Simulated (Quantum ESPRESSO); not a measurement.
# Simulated XPS, UPS and emission spectra of MnO2, part 3 of 28

What would valence photoemission of MnO2 look like, and what sets its shape?

Quantum ESPRESSO 7.5; DFT, PBE, plane waves, ultrasoft GBRV pseudopotentials, scalar-relativistic (the session's first sound run).

So far, absolute magnetization (μB): step 2 (the base run: self-consistent run) 6.19.

## 4. Projected DOS and spectra

projwfc.x splits the states by atom and shell, which the spectra need, since each shell has its own cross section.

projwfc.in

```
&projwfc
  prefix = 'pes'
  outdir = './tmp'
  filpdos = 'pes'
  ngauss = 0
  degauss = 0.00735
  DeltaE = 0.05
  Emin = -25.12
  Emax = 22.88
/
```

Command:

```sh
$ OMP_NUM_THREADS=1 mpirun -n 4 projwfc.x -nk 4 -in projwfc.in > projwfc.out
```

The program printed:

```text
[banner, memory and clock lines left out]
Program PROJWFC v.7.5 starts

          URL

     ./tmp/pes.save/

     IMPORTANT: XC functional enforced from input :
     Exchange-correlation= PBE
                           (   1   4   3   4   0   0   0)
     Any further DFT definition will be discarded
     Please, verify this is what you really want

     G-vector sticks info

     Check: negative core charge=   -0.000050

     Gaussian broadening (read from input): ngauss,degauss=   0    0.007350

     Calling projwave ....

  Problem Sizes
  natomwfc =           42
  nbnd     =           45
  nkstot   =          240
  npwx     =         1628
  nkb      =           88

     Atomic states used for projection
     (read from pseudopotential files):

     state #   1: atom   1 (Mn ), wfc  1 (l=0 m= 1)
     state #   2: atom   1 (Mn ), wfc  2 (l=1 m= 1)
     state #   3: atom   1 (Mn ), wfc  2 (l=1 m= 2)
     state #   4: atom   1 (Mn ), wfc  2 (l=1 m= 3)
     state #   5: atom   1 (Mn ), wfc  3 (l=0 m= 1)
     state #   6: atom   1 (Mn ), wfc  4 (l=2 m= 1)
     state #   7: atom   1 (Mn ), wfc  4 (l=2 m= 2)
     state #   8: atom   1 (Mn ), wfc  4 (l=2 m= 3)
     state #   9: atom   1 (Mn ), wfc  4 (l=2 m= 4)
     state #  10: atom   1 (Mn ), wfc  4 (l=2 m= 5)
     state #  11: atom   1 (Mn ), wfc  5 (l=1 m= 1)
     state #  12: atom   1 (Mn ), wfc  5 (l=1 m= 2)
     state #  13: atom   1 (Mn ), wfc  5 (l=1 m= 3)
     state #  14: atom   2 (Mn ), wfc  1 (l=0 m= 1)
     state #  15: atom   2 (Mn ), wfc  2 (l=1 m= 1)
     state #  16: atom   2 (Mn ), wfc  2 (l=1 m= 2)
     state #  17: atom   2 (Mn ), wfc  2 (l=1 m= 3)
     state #  18: atom   2 (Mn ), wfc  3 (l=0 m= 1)
     state #  19: atom   2 (Mn ), wfc  4 (l=2 m= 1)
     state #  20: atom   2 (Mn ), wfc  4 (l=2 m= 2)
     state #  21: atom   2 (Mn ), wfc  4 (l=2 m= 3)
     state #  22: atom   2 (Mn ), wfc  4 (l=2 m= 4)
     state #  23: atom   2 (Mn ), wfc  4 (l=2 m= 5)
     state #  24: atom   2 (Mn ), wfc  5 (l=1 m= 1)
     state #  25: atom   2 (Mn ), wfc  5 (l=1 m= 2)
     state #  26: atom   2 (Mn ), wfc  5 (l=1 m= 3)
     state #  27: atom   3 (O  ), wfc  1 (l=0 m= 1)
     state #  28: atom   3 (O  ), wfc  2 (l=1 m= 1)
     state #  29: atom   3 (O  ), wfc  2 (l=1 m= 2)
     state #  30: atom   3 (O  ), wfc  2 (l=1 m= 3)
     state #  31: atom   4 (O  ), wfc  1 (l=0 m= 1)
     state #  32: atom   4 (O  ), wfc  2 (l=1 m= 1)
     state #  33: atom   4 (O  ), wfc  2 (l=1 m= 2)
     state #  34: atom   4 (O  ), wfc  2 (l=1 m= 3)
     state #  35: atom   5 (O  ), wfc  1 (l=0 m= 1)
     state #  36: atom   5 (O  ), wfc  2 (l=1 m= 1)
     state #  37: atom   5 (O  ), wfc  2 (l=1 m= 2)
     state #  38: atom   5 (O  ), wfc  2 (l=1 m= 3)
     state #  39: atom   6 (O  ), wfc  1 (l=0 m= 1)
     state #  40: atom   6 (O  ), wfc  2 (l=1 m= 1)
     state #  41: atom   6 (O  ), wfc  2 (l=1 m= 2)
     state #  42: atom   6 (O  ), wfc  2 (l=1 m= 3)

 k =   0.0000000000  0.0000000000  0.0000000000
==== e(   1) =   -71.19535 eV ====
     psi = 0.494*[#   1]+0.494*[#  14]+0.004*[#   5]+0.004*[#  18]
    |psi|^2 = 1.000
==== e(   2) =   -71.19266 eV ====
     psi = 0.485*[#   1]+0.485*[#  14]+0.003*[#  29]+0.003*[#  30]+0.003*[#  33]
          +0.003*[#  34]+0.003*[#  37]+0.003*[#  38]+0.003*[#  41]+0.003*[#  42]
          +0.003*[#   5]+0.003*[#  18]
    |psi|^2 = 1.000
==== e(   3) =   -39.93391 eV ====
     psi = 0.491*[#   2]+0.491*[#  15]+0.005*[#  11]+0.005*[#  24]+0.002*[#  28]
          +0.002*[#  32]+0.002*[#  36]+0.002*[#  40]
    |psi|^2 = 1.000
==== e(   4) =   -39.92520 eV ====
     psi = 0.489*[#   2]+0.489*[#  15]+0.009*[#  11]+0.009*[#  24]
    |psi|^2 = 1.000
==== e(   5) =   -39.87581 eV ====
     psi = 0.248*[#   3]+0.248*[#   4]+0.248*[#  16]+0.248*[#  17]+0.001*[#  27]
          +0.001*[#  31]+0.001*[#  35]+0.001*[#  39]
    |psi|^2 = 1.000
==== e(   6) =   -39.87581 eV ====
     psi = 0.248*[#   3]+0.248*[#   4]+0.248*[#  16]+0.248*[#  17]+0.001*[#  27]
          +0.001*[#  31]+0.001*[#  35]+0.001*[#  39]
    |psi|^2 = 1.000
==== e(   7) =   -39.79089 eV ====
     psi = 0.247*[#   3]+0.247*[#   4]+0.247*[#  16]+0.247*[#  17]+0.001*[#  12]
          +0.001*[#  13]+0.001*[#  25]+0.001*[#  26]
    |psi|^2 = 1.000
==== e(   8) =   -39.79089 eV ====
     psi = 0.247*[#   3]+0.247*[#   4]+0.247*[#  16]+0.247*[#  17]+0.001*[#  12]
          +0.001*[#  13]+0.001*[#  25]+0.001*[#  26]
    |psi|^2 = 1.000
==== e(   9) =    -9.19912 eV ====
     psi = 0.189*[#   5]+0.189*[#  18]+0.152*[#  27]+0.152*[#  31]+0.152*[#  35]
          +0.152*[#  39]+0.005*[#   1]+0.005*[#  14]+0.001*[#   6]+0.001*[#  19]

    |psi|^2 = 0.998
==== e(  10) =    -7.34329 eV ====
     psi = 0.207*[#  27]+0.207*[#  31]+0.207*[#  35]+0.207*[#  39]+0.035*[#  10]
          +0.035*[#  23]+0.029*[#   6]+0.029*[#  19]+0.017*[#   5]+0.017*[#  18]
          +0.001*[#  29]+0.001*[#  30]+0.001*[#  33]+0.001*[#  34]+0.001*[#  37]
          +0.001*[#  38]+0.001*[#  41]+0.001*[#  42]
    |psi|^2 = 1.000
==== e(  11) =    -6.92503 eV ====
     psi = 0.200*[#  27]+0.200*[#  31]+0.200*[#  35]+0.200*[#  39]+0.048*[#  12]
          +0.048*[#  13]+0.048*[#  25]+0.048*[#  26]+0.001*[#   3]+0.001*[#   4]
          +0.001*[#  16]+0.001*[#  17]
    |psi|^2 = 0.999
==== e(  12) =    -6.92503 eV ====
     psi = 0.200*[#  27]+0.200*[#  31]+0.200*[#  35]+0.200*[#  39]+0.048*[#  12]
          +0.048*[#  13]+0.048*[#  25]+0.048*[#  26]+0.001*[#   3]+0.001*[#   4]
          +0.001*[#  16]+0.001*[#  17]
    |psi|^2 = 0.999
==== e(  13) =     2.76200 eV ====
     psi = 0.079*[#  29]+0.079*[#  30]+0.079*[#  33]+0.079*[#  34]+0.079*[#  37]
          +0.079*[#  38]+0.079*[#  41]+0.079*[#  42]+0.076*[#  10]+0.076*[#  23]
          +0.048*[#   5]+0.048*[#  18]+0.047*[#   6]+0.047*[#  19]+0.005*[#   1]
          +0.005*[#  14]+0.003*[#  27]+0.003*[#  31]+0.003*[#  35]+0.003*[#  39]

    |psi|^2 = 0.999
==== e(  14) =     3.41367 eV ====
     psi = 0.218*[#   6]+0.218*[#  19]+0.059*[#  29]+0.059*[#  30]+0.059*[#  33]
          +0.059*[#  34]+0.059*[#  37]+0.059*[#  38]+0.059*[#  41]+0.059*[#  42]
          +0.045*[#  10]+0.045*[#  23]
    |psi|^2 = 1.000
==== e(  15) =     4.07191 eV ====
     psi = 0.200*[#   9]+0.200*[#  22]+0.075*[#  29]+0.075*[#  30]+0.075*[#  33]
          +0.075*[#  34]+0.075*[#  37]+0.075*[#  38]+0.075*[#  41]+0.075*[#  42]

    |psi|^2 = 0.999
==== e(  16) =     4.91174 eV ====
     psi = 0.133*[#   7]+0.133*[#   8]+0.133*[#  20]+0.133*[#  21]+0.117*[#  28]
          +0.117*[#  32]+0.117*[#  36]+0.117*[#  40]
    |psi|^2 = 1.000
[...]
psi = 0.133*[#   7]+0.133*[#   8]+0.133*[#  20]+0.133*[#  21]+0.117*[#  28]
          +0.117*[#  32]+0.117*[#  36]+0.117*[#  40]
[...]
+0.001*[#  37]+0.001*[#  38]+0.001*[#  41]+0.001*[#  42]
[...]
+0.001*[#  37]+0.001*[#  38]+0.001*[#  41]+0.001*[#  42]
[...]
+0.001*[#  40]
[...]
+0.003*[#  36]+0.003*[#  40]+0.001*[#   1]+0.001*[#  14]
[...]
psi = 0.007*[#   9]+0.007*[#  22]
[...]
+0.001*[#  10]+0.001*[#  23]
[...]
+0.002*[#  36]+0.002*[#  40]
[...]
+0.002*[#  17]
[...]
+0.002*[#  17]
[...]
k =   0.0000000000  0.0000000000  0.2187012083
[...]
psi = 0.479*[#   1]+0.479*[#  14]+0.019*[#  11]+0.019*[#  24]
[...]
+0.002*[#  41]+0.002*[#  42]+0.001*[#  11]+0.001*[#  24]
[...]
+0.002*[#  24]
[...]
psi = 0.248*[#   3]+0.248*[#   4]+0.248*[#  16]+0.248*[#  17]
[...]
psi = 0.248*[#   3]+0.248*[#   4]+0.248*[#  16]+0.248*[#  17]
[...]
psi = 0.247*[#   3]+0.247*[#   4]+0.247*[#  16]+0.247*[#  17]
[...]
psi = 0.247*[#   3]+0.247*[#   4]+0.247*[#  16]+0.247*[#  17]
[...]
+0.002*[#  27]+0.002*[#  31]+0.002*[#  35]+0.002*[#  39]
[...]
+0.002*[#  27]+0.002*[#  31]+0.002*[#  35]+0.002*[#  39]
[...]
+0.002*[#  27]+0.002*[#  31]+0.002*[#  35]+0.002*[#  39]
[...]
psi = 0.496*[#   9]+0.496*[#  22]
[...]
+0.004*[#  27]+0.004*[#  31]+0.004*[#  35]+0.004*[#  39]
[...]
+0.004*[#  41]+0.004*[#  42]+0.002*[#  11]+0.002*[#  24]
[...]
+0.002*[#  11]+0.002*[#  24]+0.001*[#   5]+0.001*[#  18]
[...]
+0.004*[#  12]+0.004*[#  13]+0.004*[#  25]+0.004*[#  26]
[...]
psi = 0.006*[#   9]+0.006*[#  22]
[...]
k =   0.0000000000  0.0000000000  0.3280518124
[...]
psi = 0.473*[#   1]+0.473*[#  14]+0.024*[#  11]+0.024*[#  24]
[...]
psi = 0.495*[#   2]+0.495*[#  15]+0.002*[#   5]+0.002*[#  18]
[...]
psi = 0.248*[#   3]+0.248*[#   4]+0.248*[#  16]+0.248*[#  17]
[...]
psi = 0.248*[#   3]+0.248*[#   4]+0.248*[#  16]+0.248*[#  17]
[...]
psi = 0.497*[#   9]+0.497*[#  22]
[...]
psi = 0.005*[#   9]+0.005*[#  22]
[...]
k =   0.0000000000  0.0000000000  0.4374024166
[...]
psi = 0.004*[#   9]+0.004*[#  22]
[...]
k =   0.0000000000  0.0000000000  0.5467530207
[...]
psi = 0.247*[#   3]+0.247*[#   4]+0.247*[#  16]+0.247*[#  17]
[...]
psi = 0.002*[#   9]+0.002*[#  22]
[...]
k =   0.0000000000  0.0000000000  0.6561036249
[...]
psi = 0.493*[#   2]+0.493*[#  15]+0.002*[#  11]+0.002*[#  24]
[...]
psi = 0.248*[#   3]+0.248*[#   4]+0.248*[#  16]+0.248*[#  17]
[...]
psi = 0.248*[#   3]+0.248*[#   4]+0.248*[#  16]+0.248*[#  17]
[...]
psi = 0.001*[#   9]+0.001*[#  22]
[...]
k =   0.0000000000  0.0000000000 -0.7654542290
[...]
psi = 0.493*[#   2]+0.493*[#  15]+0.001*[#  11]+0.001*[#  24]
[...]
psi = 0.493*[#   2]+0.493*[#  15]+0.001*[#  11]+0.001*[#  24]
[...]
psi = 0.248*[#   3]+0.248*[#   4]+0.248*[#  16]+0.248*[#  17]
[...]
psi = 0.248*[#   3]+0.248*[#   4]+0.248*[#  16]+0.248*[#  17]
[...]
+0.004*[#   6]+0.004*[#  19]+0.
[... cut ...]
[...]
+0.003*[#  36]+0.003*[#  40]
[...]
+0.003*[#  36]+0.003*[#  40]
[...]
+0.001*[#   1]+0.001*[#  14]
[...]
+0.001*[#   1]+0.001*[#  14]
[...]
+0.001*[#  31]+0.001*[#  35]+0.001*[#  39]
[...]
+0.001*[#  31]+0.001*[#  35]+0.001*[#  39]
[...]
k =  -0.5000000000 -0.5000000000  0.2187012083
[...]
+0.001*[#  41]+0.001*[#  42]
[...]
+0.001*[#  41]+0.001*[#  42]
[...]
+0.001*[#  32]+0.001*[#  36]+0.001*[#  40]
[...]
+0.001*[#  32]+0.001*[#  36]+0.001*[#  40]
[...]
+0.002*[#  13]+0.002*[#  25]+0.002*[#  26]
[...]
+0.002*[#  13]+0.002*[#  25]+0.002*[#  26]
[...]
+0.001*[#  13]+0.001*[#  25]+0.001*[#  26]
[...]
+0.001*[#  13]+0.001*[#  25]+0.001*[#  26]
[...]
+0.001*[#  41]+0.001*[#  42]
[...]
+0.001*[#  41]+0.001*[#  42]
[...]
+0.002*[#  17]
[...]
+0.003*[#  40]
[...]
+0.003*[#  40]
[...]
+0.001*[#  15]
[...]
+0.001*[#  15]
[...]
+0.001*[#  37]+0.001*[#  38]+0.001*[#  41]+0.001*[#  42]
[...]
+0.001*[#  37]+0.001*[#  38]+0.001*[#  41]+0.001*[#  42]
[...]
+0.002*[#  26]
[...]
+0.002*[#  26]
[...]
+0.007*[#   5]+0.007*[#  18]+0.001*[#  11]+0.001*[#  24]
[...]
psi = 0.170*[#  10]+0.170*[#  23]+0.163*[#   6]+0.163*[#  19]+0.025*[#  29]
[...]
+0.007*[#   5]+0.007*[#  18]+0.001*[#  11]+0.001*[#  24]
    |psi|^2 = 0.994
==== e(  33) =    14.68851 eV ====
     psi = 0.149*[#   7]+0.149*[#   8]+0.149*[#  20]+0.149*[#  21]+0.083*[#  28]
[...]
+0.001*[#  12]+0.001*[#  13]+0.001*[#  25]+0.001*[#  26]
    |psi|^2 = 0.991
==== e(  34) =    14.68851 eV ====
     psi = 0.149*[#   7]+0.149*[#   8]+0.149*[#  20]+0.149*[#  21]+0.083*[#  28]
[...]
+0.001*[#  12]+0.001*[#  13]+0.001*[#  25]+0.001*[#  26]
    |psi|^2 = 0.991
==== e(  35) =    22.83496 eV ====
     psi = 0.150*[#  12]+0.150*[#  13]+0.150*[#  25]+0.150*[#  26]+0.039*[#  27]
[...]
|psi|^2 = 0.934
==== e(  36) =    22.83496 eV ====
     psi = 0.150*[#  12]+0.150*[#  13]+0.150*[#  25]+0.150*[#  26]+0.039*[#  27]
[...]
|psi|^2 = 0.934
==== e(  37) =    24.10706 eV ====
     psi = 0.293*[#   5]+0.293*[#  18]+0.049*[#  11]+0.049*[#  24]+0.033*[#  27]
          +0.033*[#  31]+0.033*[#  35]+0.033*[#  39]+0.013*[#  29]+0.013*[#  30]
          +0.013*[#  33]+0.013*[#  34]+0.013*[#  37]+0.013*[#  38]+0.013*[#  41]
          +0.013*[#  42]+0.002*[#  28]+0.002*[#  32]+0.002*[#  36]+0.002*[#  40]
          +0.002*[#   6]+0.002*[#  19]+0.002*[#  10]+0.002*[#  23]
    |psi|^2 = 0.940
==== e(  38) =    24.10706 eV ====
     psi = 0.293*[#   5]+0.293*[#  18]+0.049*[#  11]+0.049*[#  24]+0.033*[#  27]
          +0.033*[#  31]+0.033*[#  35]+0.033*[#  39]+0.013*[#  29]+0.013*[#  30]
          +0.013*[#  33]+0.013*[#  34]+0.013*[#  37]+0.013*[#  38]+0.013*[#  41]
          +0.013*[#  42]+0.002*[#  28]+0.002*[#  32]+0.002*[#  36]+0.002*[#  40]
          +0.002*[#   6]+0.002*[#  19]+0.002*[#  10]+0.002*[#  23]
    |psi|^2 = 0.940
==== e(  39) =    26.27315 eV ====
     psi = 0.012*[#  12]+0.012*[#  13]+0.012*[#  25]+0.012*[#  26]+0.002*[#  28]
          +0.002*[#  32]+0.002*[#  36]+0.002*[#  40]+0.001*[#  27]+0.001*[#  31]
          +0.001*[#  35]+0.001*[#  39]+0.001*[#   7]+0.001*[#   8]+0.001*[#  20]
          +0.001*[#  21]
    |psi|^2 = 0.070
==== e(  40) =    26.27315 eV ====
     psi = 0.012*[
```

The job ended after 3.7 s (4 MPI ranks of Arm Neoverse V2, shared host; 16 s of CPU time).

Numbers from this step:

| Property | Result |
| --- | --- |
| zero of energy | Fermi level |
| share of occupied states in no projected shell | 0.0016 of the occupied states in the window |
| DOS at the Fermi level | 0.5387 states/eV/cell |

The DOS has structure finer than the step of the table below, so its rows give means over 1 eV, whole bins alone (the curve runs from -21.7 to 12.0 eV). Peaks (eV: height): total -17.9: 10.2, -6.4: 5.79, -3.9: 6.13, 1.2: 6.53; O 2p -6.4: 3.70, -3.9: 4.02, -2.5: 2.84, -1.6: 3.85; Mn 3d -2.6: 2.23, -2.1: 2.79, 1.2: 5.45, 2.2: 3.18; Mn 4p -17.9: 1.26, -6.5: 0.283, -3.9: 0.259; Mn 4s -18.9: 0.277, -6.4: 0.192, 9.2: 0.0868, 10.3: 0.0965.

Table of DOS by E, zero at the Fermi level; means over each step; values in states/eV/cell:

```
E (eV)   total     O 2p    Mn 3d    Mn 4p    Mn 4s     O 2s
   -21       0        0        0        0        0        0
   -20   0.259  0.00129  0.00121   0.0358   0.0650    0.155
   -19    1.91   0.0138   0.0424    0.340    0.231     1.28
   -18    5.81   0.0121    0.326    0.748   0.0768     4.64
   -17  0.0234   1.5e-5   8.9e-4  0.00328   1.4e-5   0.0191
   -16       0        0        0        0        0        0
   -15       0        0        0        0        0        0
   -14       0        0        0        0        0        0
   -13       0        0        0        0        0        0
   -12       0        0        0        0        0        0
   -11       0        0        0        0        0        0
   -10       0        0        0        0        0        0
    -9       0        0        0        0        0        0
    -8   0.254    0.149   0.0815  0.00318   0.0163  0.00346
    -7    2.85     1.78    0.808    0.118    0.119   0.0218
    -6    4.86     3.03     1.47    0.216    0.104   0.0313
    -5    3.94     2.53     1.16    0.121   0.0750   0.0476
    -4    5.16     3.40     1.44    0.206   0.0589   0.0494
    -3    4.08     2.44     1.47    0.108   0.0256   0.0247
    -2    4.57     2.56     1.88   0.0657   0.0252   0.0315
    -1    3.07     2.01    0.979   0.0387  0.00449   0.0188
     0    1.85    0.724     1.06   0.0109  0.00357   0.0369
     1    4.76    0.712     3.88   0.0254   0.0171    0.101
     2    3.77     1.15     2.44   0.0321  0.00586    0.112
     3    2.73    0.977     1.60   0.0204  0.00450    0.107
     4    1.87    0.686     1.12   0.0125  0.00240   0.0389
     5   0.233   0.0943    0.135   1.0e-3   1.5e-4  0.00112
     6       0        0        0        0        0        0
     7  1.1e-4        0        0        0   6.6e-5   4.1e-5
     8  0.0604  0.00202   1.5e-4  0.00935   0.0257   0.0216
     9   0.230   0.0186   9.6e-4   0.0687   0.0609   0.0748
    10   0.465   0.0561  0.00250    0.188   0.0755    0.128
    11    1.08    0.130  0.00441    0.569   0.0932    0.227
```

Simulated valence spectra by photon energy, shown to 13 eV, since a deeper line would dwarf them at some energies; the 100 % can be that line's tail at the edge; this run's widths, added to any smearing of the DOS itself: Gaussian 0.6 eV, Lorentzian 0.2 eV plus 0.05 an eV of depth. Table of intensity by binding energy, zero at the Fermi level; values in % of the maximum within 13 eV:

```
binding energy (eV)  21.2 eV  150 eV  1486.7 eV  8047.8 eV
               -1.0     2.68    2.98       3.44       3.40
               -0.5     5.59    6.46       6.80       4.97
                0.0     23.5    28.5       27.9       13.6
                0.5     48.2    55.2       53.3       25.6
                1.0     61.7    61.8       58.9       32.8
                1.5     89.0    91.6       88.8       53.8
                2.0     82.9    99.8       99.9       59.8
                2.5     77.1    93.7       93.7       56.0
                3.0     79.4    85.5       84.9       56.5
                3.5     90.5    88.3       87.6       66.0
                4.0     99.9    93.7       95.1       84.3
                4.5     89.0    83.0       86.8       89.1
                5.0     79.2    76.2       80.4       84.7
                5.5     81.3    79.8       83.3       84.8
                6.0     85.5    84.2       87.6       92.1
                6.5     78.3    75.9       80.8       99.5
                7.0     52.2    50.6       56.1       79.8
                7.5     26.5    26.5       30.8       47.5
                8.0     11.7    11.9       15.0       24.6
                8.5     5.51    5.74       8.25       14.3
                9.0     3.32    3.60       6.09       11.4
                9.5     2.32    2.65       5.33       10.8
               10.0     1.75    2.14       5.10       11.0
               10.5     1.38    1.83       5.15       11.7
               11.0     1.12    1.64       5.43       12.8
               11.5        -    1.54       5.90       14.4
               12.0        -    1.51       6.58       16.5
               12.5        -    1.54       7.54       19.2
```

Maxima picked by a test of local sharpness, so broad peaks and shoulders can be missing; peaks within 0.45 eV of a curve's cut are left out. Valence peaks, by row:

```
photon energy (eV)  binding energy (eV)  height (% of the maximum within 13 eV)  main shell  its share (%)
              21.2                6.098                                   85.74        O 2p          88.58
              21.2                3.998                                     100        O 2p          89.66
              21.2                1.598                                   90.61        O 2p          87.25
               150                18.05                                   62.76        O 2s          89.13
               150                6.048                                   84.34       Mn 3d          57.22
               150                3.948                                   94.06       Mn 3d          54.72
               150                1.948                                     100       Mn 3d          66.39
              1487                18.05                                   490.6        O 2s           96.5
              1487                6.098                                    87.9       Mn 3d          58.91
              1487                3.998                                   95.25       Mn 3d           57.7
              1487                1.998                                     100       Mn 3d          71.97
              8048                18.05                                    1310        O 2s           96.1
              8048                6.448                                     100       Mn 4s          57.64
              8048                4.398                                    89.5       Mn 4s           38.6
              8048                1.898                                   60.19       Mn 3d          32.52
```

(Part 3 of 28 ends here.)

[Logs are printed without paths, hosts, clocks, repeated set-up lines and the standing remarks that a program may print on its own settings, such as how far it seeks lower states.]

[Hosts, paths, dates, database ids (printed as entryN), source tags and the programs' standing remarks are cut or masked in the printed files.]

[Maps of the electrostatic potential energy from the unnamed code leave out the sawtooth potential of an applied field or a dipole correction, so their vacuum need not be flat; work functions include it.]

[Peak lists hold at most the 14 tallest peaks of each spectrum; further lines can be left out.]
